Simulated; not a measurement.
# Is Re-W stack of (100) layers a stable metal?, part 2 of 3

Question: is the lattice of Re-W stack of (100) layers stable, and if so, what are its coupling constant and resistivity?

DFT LDA, scalar-relativistic, plane waves, PAW; PAW set soft_1.

So far: The starting structure; Rough relaxation.

### 3. Relaxation

The structure is brought to rest under this functional.

File input.yaml:

```yaml
crystal:
  lattice:
    - [2.8382574153, 0.0, 0.0]
    - [0.0, 2.8382574153, 0.0]
    - [0.0, 0.0, 27.7813519091]
  atoms:
    - { symbol: Re, position: [0.0, 0.0, 0.2064096819] }
    - { symbol: W, position: [0.5, 0.5, 0.261194632] }
  periodic: [true, true, false]
kpoints:
  mp_grid: { grid: [10, 10, 1] }
hamiltonian:
  xc: lda
  pseudopotentials: { kind: paw, paw: { folder: soft_1 }, xc_functional: pbe }
scf:
  occupations: { method: gaussian, width: 0.1 }
output:
  forces: true
  stress: true
  eigenvalues: true
  write_density: true
  write_potential: true
  elf: true
  volumetric_format: npy
relax:
  adjacent_minimum: "off"
  f_tol: 0.005
  max_steps: 80
  cell: { stress_2d_tol: 0.02 }
```

Started as:

```sh
dft run input.yaml --threads 4 --pin off --max-ram 20480MiB --backend cpu --events-out ev --progress --plain --runs-dir out
```

Numbers of over 12 decimals in the logs are rounded to 6 here.

The program printed:

```text
[the first part of the log is left out]
  E_xc         = -616.990581
  E_vxc        = -518.101038  (∫ρ·V_xc dr)
  E_paw        = -16772.746759  (= ΣΔE_a)
  E_vpaw       = -326.689671  (= ΣTr[D̂ρ^β])
  E_aug_tail   = 0.000198  (compensation charges beyond the density's cutoff)
  E_ewald      = 22380.226355
  E_core_change = 0.602419  (= ΣΔE_core)
  E_smearing   = -0.005295  (= −TS)
  E_closure    = 0.000000  (closes the sum)
  Σ components = -20735.216161   (vs F -20735.216161, Δ=0.00e0)
--- Forces (eV/Å), atoms counted from 1 ---
  atom   1  Re     0.00000000    -0.00000000     0.00439933
  atom   2  W     -0.00000000     0.00000000    -0.00432955
  max |Σ_I F_I| component: 6.98e-5 eV/Å
--- 2D stress c σ (N/m, compression-positive) ---
        0.007245      -0.000000      -0.000000
       -0.000000       0.007245       0.000000
       -0.000000       0.000000       0.000000
  P = ½ c Tr σ = 0.0072 N/m
--- Band table (eV; the first three rows and the last of 21) ---
[...]
--- Relaxed structure (10 steps of the walk, 8 accepted, 1 SCFs on fresh bases) ---
[...]
cell:  # Å, volume = 251.8552 Å³
    - [3.010917, 0, 0]
    - [0, 3.010917, 0]
    - [0, 0, 27.7813519091]
  atoms:
    - { symbol: Re, position: [9.372316057151756e-18, 0, 0.211338] }
    - { symbol: W, position: [0.5, 0.5, 0.256266] }
```

It took 34 s on 4 threads of Arm Neoverse V1, shared host; peak memory 0.54 GiB; 2.1 min of CPU time.

Relaxation path:

```csv
step,energy less that of the first step (eV),largest force component (eV/Å),volume (Å³)
1,0.0000,0.2440,223.80
2,-0.0066,0.0496,226.55
3,-0.0621,0.1658,246.22
4,0.2199,2.6193,270.18
5,-0.0685,0.2083,248.75
6,-0.0156,1.1715,260.22
7,-0.0731,0.1191,251.51
8,-0.0734,0.0006,252.35
9,-0.0735,0.0264,251.85
10,-0.0735,0.0032,251.86
11,-0.0754,0.0044,251.86
```

The log counts 1 steps on a newly chosen plane-wave basis, not all of them marked here; energy and pressure can jump at such steps. Relaxation steps 4, 6 were tried and not accepted.

```csv
cell as run,before,after,change
a (Å),2.838,3.011,+6.1 %
b (Å),2.838,3.011,+6.1 %
```

The atoms that moved most (Å, along periodic axes as changes of fractional coordinates times the final cell, across vacuum about the mean position):

```csv
atom,dx,dy,dz,length
Re1,0.000,0.000,0.137,0.137
W2,0.000,0.000,-0.137,0.137
```

The relaxed structure:

```cif
data_structure
_symmetry_space_group_name_H-M 'P 1'
_symmetry_Int_Tables_number 1
_cell_length_a 3.0109
_cell_length_b 3.0109
_cell_length_c 27.7814
_cell_angle_alpha 90.000
_cell_angle_beta 90.000
_cell_angle_gamma 90.000
_cell_volume 251.86
loop_
_atom_site_label
_atom_site_type_symbol
_atom_site_fract_x
_atom_site_fract_y
_atom_site_fract_z
_atom_site_occupancy
Re1 Re 0.00000 0.00000 0.21134 1
W2 W 0.50000 0.50000 0.25627 1
```

Electrostatic potential energy in the ca plane at fractional y = 0.000, with atoms of Re within 0.2 Å of it. With pseudopotentials it is smooth inside the atoms' cores, unlike the true potential.

Values in eV, 5 rows by 16 columns, each cell a mean:
```
  0   0   0   0  -5 -45 -42  -3   0   0   0   0   0   0   0   0
  0   0   0   0  -2 -15 -15  -4  -1   0   0   0   0   0   0   0
  0   0   0   0  -1  -5  -6  -5  -2   0   0   0   0   0   0   0
  0   0   0   0  -3 -25 -24  -4  -1   0   0   0   0   0   0   0
  0   0   0   0  -6 -48 -46  -3   0   0   0   0   0   0   0   0
```
Columns run along c (16.0 Å, from fractional 0.00 to 0.58 of the cell; values clipped at the 3rd and 97th percentile), rows up along a (3.0 Å). Atoms in or near the plane, at fractional coordinates: Re at (0.21, 0.00).

Valence density in the ca plane at fractional y = 0.000, with atoms of Re within 0.2 Å of it. It is the smooth field of the valence electrons, not physical close to the nuclei.

Values in e/Å³, 5 rows by 16 columns, each cell a mean:
```
0.0 0.0 0.0 0.0 0.1 3.4 3.2 0.3 0.0 0.0 0.0 0.0 0.0 0.0 0.0 0.0
0.0 0.0 0.0 0.0 0.1 0.6 0.7 0.3 0.1 0.0 0.0 0.0 0.0 0.0 0.0 0.0
0.0 0.0 0.0 0.0 0.0 0.3 0.4 0.3 0.1 0.0 0.0 0.0 0.0 0.0 0.0 0.0
0.0 0.0 0.0 0.0 0.1 1.2 1.2 0.3 0.1 0.0 0.0 0.0 0.0 0.0 0.0 0.0
0.0 0.0 0.0 0.0 0.1 4.2 3.9 0.2 0.0 0.0 0.0 0.0 0.0 0.0 0.0 0.0
```
Columns run along c (16.0 Å, from fractional 0.00 to 0.58 of the cell), rows up along a (3.0 Å). Atoms in or near the plane, at fractional coordinates: Re at (0.21, 0.00).

ELF in the ca plane at fractional y = 0.000, with atoms of Re within 0.2 Å of it. It is the smooth field of the valence electrons, not physical close to the nuclei.

Values, 5 rows by 16 columns, each cell a mean:
```
0.00 0.00 0.01 0.04 0.14 0.57 0.52 0.38 0.20 0.10 0.03 0.00 0.00 0.00 0.00 0.00
0.00 0.00 0.01 0.05 0.19 0.29 0.35 0.41 0.26 0.13 0.03 0.00 0.00 0.00 0.00 0.00
0.00 0.00 0.01 0.06 0.22 0.33 0.40 0.36 0.29 0.15 0.03 0.00 0.00 0.00 0.00 0.00
0.00 0.00 0.01 0.05 0.17 0.36 0.38 0.43 0.24 0.12 0.03 0.00 0.00 0.00 0.00 0.00
0.00 0.00 0.01 0.04 0.14 0.57 0.53 0.35 0.19 0.09 0.03 0.00 0.00 0.00 0.00 0.00
```
Columns run along c (16.0 Å, from fractional 0.00 to 0.58 of the cell), rows up along a (3.0 Å). Atoms in or near the plane, at fractional coordinates: Re at (0.21, 0.00).

The relaxation ends with a largest force component of 0.0044 eV/Å.

### 4. Tight relaxation

Residual forces and stress shift phonon frequencies, so the cell is relaxed again, with tight thresholds and the mesh and smearing of this input.

input.yaml, the sections that differ from step 3:

```yaml
crystal:
  lattice:
    - [3.0109168039, 0.0, 0.0]
    - [0.0, 3.0109168039, 0.0]
    - [0.0, 0.0, 27.7813519091]
  atoms:
    - { symbol: Re, position: [0.0, 0.0, 0.2113379809] }
    - { symbol: W, position: [0.5, 0.5, 0.256266333] }
  periodic: [true, true, false]
scf:
  occupations: { method: methfessel_paxton, width: 0.2 }
relax:
  adjacent_minimum: "off"
  f_tol: 0.001
  max_steps: 60
  cell: { stress_2d_tol: 0.002 }
# kpoints, hamiltonian, output: as in step 3
```

The program printed:

```text
[the first part of the log is left out]
  E_xc         = -616.999826
  E_vxc        = -518.113100  (∫ρ·V_xc dr)
  E_paw        = -16772.746601  (= ΣΔE_a)
  E_vpaw       = -326.689918  (= ΣTr[D̂ρ^β])
  E_aug_tail   = 0.000198  (compensation charges beyond the density's cutoff)
  E_ewald      = 22390.807882
  E_core_change = 0.602419  (= ΣΔE_core)
  E_smearing   = 0.003534  (= −TS)
  E_closure    = 0.000000  (closes the sum)
  Σ components = -20735.210857   (vs F -20735.210857, Δ=0.00e0)
--- Forces (eV/Å), atoms counted from 1 ---
  atom   1  Re     0.00000000    -0.00000000    -0.00006311
  atom   2  W     -0.00000000     0.00000000     0.00013296
  max |Σ_I F_I| component: 6.99e-5 eV/Å
--- 2D stress c σ (N/m, compression-positive) ---
        0.001558       0.000000       0.000000
        0.000000       0.001558       0.000000
        0.000000       0.000000       0.000000
  P = ½ c Tr σ = 0.0016 N/m
--- Band table (eV; the first three rows and the last of 21) ---
[...]
--- Relaxed structure (3 steps of the walk, 3 accepted, 1 SCFs on fresh bases) ---
[...]
cell:  # Å, volume = 251.7263 Å³
    - [3.010146, 0.0, 0]
    - [0.0, 3.010146, 0.0]
    - [0, 0.0, 27.7813519091]
  atoms:
    - { symbol: Re, position: [0, 0.0, 0.211316] }
    - { symbol: W, position: [0.500000, 0.500000, 0.256288] }
```

Run time: 15 s. Hardware: 4 threads; peak memory 0.53 GiB.

Little changed from the start: no atom moved by 0.005 Å and no cell edge by 0.1 %.

Electrostatic potential energy in the ca plane at fractional y = 0.000, with atoms of Re within 0.2 Å of it. With pseudopotentials it is smooth inside the atoms' cores, unlike the true potential.

Values in eV, 5 rows by 16 columns, each cell a mean:
```
  0   0   0   0  -5 -45 -42  -3   0   0   0   0   0   0   0   0
  0   0   0   0  -2 -15 -15  -4  -1   0   0   0   0   0   0   0
  0   0   0   0  -1  -5  -6  -5  -2   0   0   0   0   0   0   0
  0   0   0   0  -3 -25 -24  -4  -1   0   0   0   0   0   0   0
  0   0   0   0  -6 -48 -46  -3   0   0   0   0   0   0   0   0
```
Columns run along c (16.0 Å, from fractional 0.00 to 0.58 of the cell; values clipped at the 3rd and 97th percentile), rows up along a (3.0 Å). Atoms in or near the plane, at fractional coordinates: Re at (0.21, 0.00).

ELF in the ca plane at fractional y = 0.000, with atoms of Re within 0.2 Å of it. It is the smooth field of the valence electrons, not physical close to the nuclei.

Values, 5 rows by 16 columns, each cell a mean:
```
0.00 0.00 0.01 0.04 0.14 0.57 0.52 0.38 0.20 0.10 0.03 0.00 0.00 0.00 0.00 0.00
0.00 0.00 0.01 0.05 0.19 0.29 0.35 0.41 0.26 0.13 0.03 0.00 0.00 0.00 0.00 0.00
0.00 0.00 0.01 0.06 0.22 0.33 0.40 0.36 0.29 0.14 0.03 0.00 0.00 0.00 0.00 0.00
0.00 0.00 0.01 0.05 0.17 0.37 0.38 0.43 0.24 0.12 0.03 0.00 0.00 0.00 0.00 0.00
0.00 0.00 0.01 0.04 0.14 0.57 0.53 0.35 0.19 0.09 0.03 0.00 0.00 0.00 0.00 0.00
```
Columns run along c (16.0 Å, from fractional 0.00 to 0.58 of the cell), rows up along a (3.0 Å). Atoms in or near the plane, at fractional coordinates: Re at (0.21, 0.00).

Valence density in the ca plane at fractional y = 0.000, with atoms of Re within 0.2 Å of it. It is the smooth field of the valence electrons, not physical close to the nuclei.

Values in e/Å³, 5 rows by 16 columns, each cell a mean:
```
0.0 0.0 0.0 0.0 0.1 3.4 3.2 0.3 0.0 0.0 0.0 0.0 0.0 0.0 0.0 0.0
0.0 0.0 0.0 0.0 0.1 0.6 0.7 0.3 0.1 0.0 0.0 0.0 0.0 0.0 0.0 0.0
0.0 0.0 0.0 0.0 0.0 0.3 0.4 0.3 0.1 0.0 0.0 0.0 0.0 0.0 0.0 0.0
0.0 0.0 0.0 0.0 0.1 1.2 1.2 0.3 0.1 0.0 0.0 0.0 0.0 0.0 0.0 0.0
0.0 0.0 0.0 0.0 0.1 4.2 3.9 0.2 0.0 0.0 0.0 0.0 0.0 0.0 0.0 0.0
```
Columns run along c (16.0 Å, from fractional 0.00 to 0.58 of the cell), rows up along a (3.0 Å). Atoms in or near the plane, at fractional coordinates: Re at (0.21, 0.00).

### 5. Phonons: q 2×2×1, k 6×6×1

Couplings are defined for a stable lattice alone, so phonons come first.

input.yaml, the sections that differ from step 4:

```yaml
crystal:
  lattice:
    - [3.0101462581, 0.0, 0.0]
    - [0.0, 3.0101462581, 0.0]
    - [0.0, 0.0, 27.7813519091]
  atoms:
    - { symbol: Re, position: [0.0, 0.0, 0.2113159217] }
    - { symbol: W, position: [0.5, 0.5, 0.2562883922] }
  periodic: [true, true, false]
kpoints:
  mp_grid: { grid: [6, 6, 1] }
output:
  eigenvalues: true
phonons:
  method: dfpt
  qmesh: [2, 2, 1]
  temperatures: { t_max: 1000, t_step: 50 }
  qpath:
    path: [[0.0, 0.0, 0.0], [0.0, 0.5, 0.0], [0.5, 0.5, 0.0], [0.0, 0.0, 0.0]]
    npoints: 10
# hamiltonian, scf: as in step 4
# relax: removed
```

The program printed:

```text
[...]
Crystal: 2 atoms, lattice volume = 251.726 Å³
Basis set: ecut = 420 eV, 4853 PW (Γ), exchange–correlation on 48×48×384 points (8 copies of the dense FFT grid, shifted against one another)
Bands: 19, of which v1, the nominal top of the filled ones, is band 15 counted from 1 (14 counted from 0)
Symmetry: 8 space group operations
k-points: 10 of 36
[...]
SCF iter   1: F=—  HF=-20737.543326 eV  |F-HF|=—  |Δ(HF+E_count)|=         —  Δρ=3.17e-2  dr2=8.09e0  ethr=3.10e-3  ⟨swp⟩=13.5  Hψ=1666  notcnv=0
[...]
SCF iter  14: F=-20735.212401 eV  HF=-20735.212401 eV  |F-HF|=2.55e-10  |Δ(HF+E_count)|=   1.56e-9  S|Δr|=    0.00e0  Δρ=2.74e-8  dr2=2.52e-12  ethr=1.00e-12  ⟨swp⟩=17.3  Hψ=1603  notcnv=0
SCF 1 converged in 14 iterations: F = -20735.212401 eV  dr2 = 2.52e-12
[...]
phonons: the bands overlap, so this run is a metal and interpolates without the dipole-dipole term. If the crystal is really an insulator or semiconductor, its LO-TO splitting is missing
NSCF: frozen V_eff on 10 k-points
WARN: eigensolver did not converge (k=2): 1 band(s) unlocked after 2 eigensolves, warm-restarted (20 sweeps on the last) at ethr=1.36e-12 eV (storage-precision floor; scheduled 1.00e-12 eV) (lowest unlocked band 18, counted from 0; max residual 4.48e-6 eV among the unlocked bands, 4.48e-6 eV over every band; other slots of this pass that fall short are told together in one closing line; warning suppressed until the next SCF loop or pass starts)
WARN: eigensolver did not converge in 2 slots of this pass, the one above among them; of largest residual over every band (k=3): 1 band(s) unlocked (lowest unlocked band 18, counted from 0; max residual 2.15e-4 eV among the unlocked bands, 2.15e-4 eV over every band); of lowest unlocked band (k=2): band 18
[...]
DFPT response loops at q = (0, 0, 0) (fractional): preconditioner auto → none (partly filled bands, converged f_vac=0.786); β = 0.50; Broyden in place of MSR1
[...]
SCF converged after 14 iterations
Stability not checked: this state was not tested for a lower state beside it, because cold or Methfessel-Paxton smearing, or corrected tetrahedra, fill the levels in a way that the test cannot read (fill_not_monotonic; see scf.lower_state_search)
Free energy (F): -20735.212401 eV
[...]
Internal energy: -20735.211941 eV  (E = F + TS)
E sigma→0 (E₀):  -20735.212286 eV
Entropy (-TS):   -0.000460 eV (-0.230 meV/atom)
Fermi energy:    -4.627294 eV
[...]
--- Band table (eV; the first three rows and the last of 10) ---
  k-point 0: bands = [... 11 lower, -5.5280, -5.2998, -4.9651, -4.9651, -4.5126, -3.9596, -2.3490, -2.3490]
  k-point 1: bands = [... 11 lower, -6.2404, -5.6860, -5.3961, -5.3472, -3.8886, -3.7127, -1.5977, -1.3800]
  k-point 2: bands = [... 11 lower, -6.9857, -6.6756, -6.2627, -4.8880, -2.4711, -2.2628, -1.7669, -0.1462]
  k-point 9: bands = [... 11 lower, -7.1758, -4.6104, -4.6104, -2.8909, -2.2379, -1.6186, -0.5885, -0.5885]
--- Phonons (Γ-DFPT): 4 representative perturbations + reference (Σ response iterations 18) ---
  ASR residual: 6.507e-5 → 0.000e0 eV/Å²; symmetrization residual: 4.912e-5 eV/Å²
  ASR residual per site (eV/Å²): 6.51e-5 3.50e-5
  Γ frequencies (cm⁻¹): 0.00 0.00 0.00 115.75 115.75 251.46
--- Phonons (arbitrary-q DFPT): 3 irreducible q on the 2×2×1 mesh ---
  q = [0.0000, 0.0000, 0.0000] (star 1, of the zone-centre solve; hermiticity 4.57e-6, symmetrization 8.40e-13): -0.00 0.00 0.00 115.75 115.75 251.46
  q = [0.0000, -0.5000, 0.0000] (star 2, 6 solved perturbations on 16 of 36 k-point pairs; hermiticity 5.81e-7, symmetrization 2.43e-9): 60.49 63.32 92.82 120.62 205.67 213.97
  q = [-0.5000, -0.5000, 0.0000] (star 1, 4 solved perturbations in 52 linear systems a pass and spin channel, the states on 16 of 36 k-point pairs; hermiticity 1.42e-6, symmetrization 1.16e-9): 34.15 34.15 147.61 174.04 174.04 201.32
  sum rule: each row above includes the acoustic sum rule's correction from the zone centre's row sums; it moved no ω² by more than (0.31 cm⁻¹)²
  mesh force constants: q→R imaginary residual 1.97e-17; ASR residual 6.507e-5 → 0.000e0 eV/Å²; symmetrization residual 5.329e-15 eV/Å²
  interpolated dispersion: 31 rows × 6 modes
  density of states and harmonic sums: on the 20×20×1 q-mesh, interpolated from the force constants of a 2×2×1 supercell (no non-analytic term)
  largest difference from the sums on the solved wave vectors: F 1.21e-2 eV, S 2.27e-5 and C_V 1.05e-5 eV/K
  zero-point energy: 0.044059 eV/cell   skipped modes (ω ≤ 0): 41, of them read as no rigid motion or as one in doubt: 38 (6.200e-1 modes/cell left out, lowest -63.91 cm⁻¹)   left out of the sums: 1.05e-1 of the cell's modes: C_V's classical limit lies that fraction below 3 k_B per atom; for a crystal, a wire or a layer, F and S can be off by more, and a phonons.interpolated_qmesh denser along its periods is the remedy for the sampling
```

Wall time 36 s (4 threads); peak memory 0.76 GiB; 2.3 min of CPU time.

In the SCF lines HF is the Harris–Foulkes energy and dr2 the Hartree energy of the density residual, in eV; the loop may stop once dr2 is under the threshold and the program's other checks hold. Hψ counts applications of the Hamiltonian.

Numbers from this step:

| Quantity | Value |
| --- | --- |
| share of imaginary modes in the plain interpolation between solved wavevectors | 0.0979 |
| highest frequency, solved or plainly interpolated | 251.5 cm⁻¹ |

Solved on the 2×2×1 mesh alone; all other wavevectors are interpolated. The phonon branches at the labelled points (cm⁻¹):

```csv
point,branch 1,branch 2,branch 3,branch 4,branch 5,branch 6
Γ,0,0,0,116,116,252
halfway,-60,65,84,119,171,231
X,60,63,93,121,206,214
halfway,51,58,117,148,199,202
M,34,34,148,174,174,201
halfway,-53,68,106,160,161,221
Γ,0,0,0,116,116,252
```

The phonon branches as a text plot (rows in cm⁻¹):

```
    245 |******                                            ******
    232 |      ***                                     ****
    219 |         **********                      *****
    206 |            *****************************
    193 |           *            *****
    179 |         **                  **********
    166 |       **                  *****       *******
    153 |      *                 ***     **            **
    140 |    **                **     ***  *****         **
    127 |  **          ********   ****          **         *****
    114 |**************        ***                **          ***
    101 |                   ***                     ***
     88 |       ************                           **
     75 |      *  **   **                           ***  **
     61 |    ** **       *********              ****   **
     48 |      *               *******       ***         *****
     35 |  ****        **             **********           ***
     22 | ***                                   **            **
      9 | *
     -4 |*                                                      *
    -17 | *          **
    -30 |                                         **          **
    -43 |  **       *
    -57 |    *******                                **********
         Γ               X               M                      Γ
```

Lowest modes at the softest wavevector of the mesh. The modes at q = (0.500, 0.500, 0.000) (shares of kinetic energy by element, %):

```csv
mode,frequency (cm⁻¹),Re %,W %
1,34.1,28,72
2,34.1,28,72
3,147.6,0,100
4,174.0,72,28
5,174.0,72,28
6,201.3,100,0
```

Displacements in mode 2 (34.1 cm⁻¹), the largest set to 1, in the home cell:
```
Re1  0.00 -0.61  0.00
W2  -1.00  0.00  0.00
```

Displacements in mode 3 (147.6 cm⁻¹), the largest set to 1, in the home cell:
```
Re1  0.00  0.00  0.00
W2   0.00  0.00 -1.00
```

Among the solved wavevectors the lowest mode, translations apart, is 34.1 cm⁻¹, so these are real on this k mesh.

(Part 2 of 3 ends here.)

[Logs are printed without paths, hosts, clocks, repeated set-up lines and the standing remarks that a program may print on its own settings, such as how far it seeks lower states.]

[Hosts, paths, dates, database ids (printed as entryN), source tags and the programs' standing remarks are cut or masked in the printed files.]
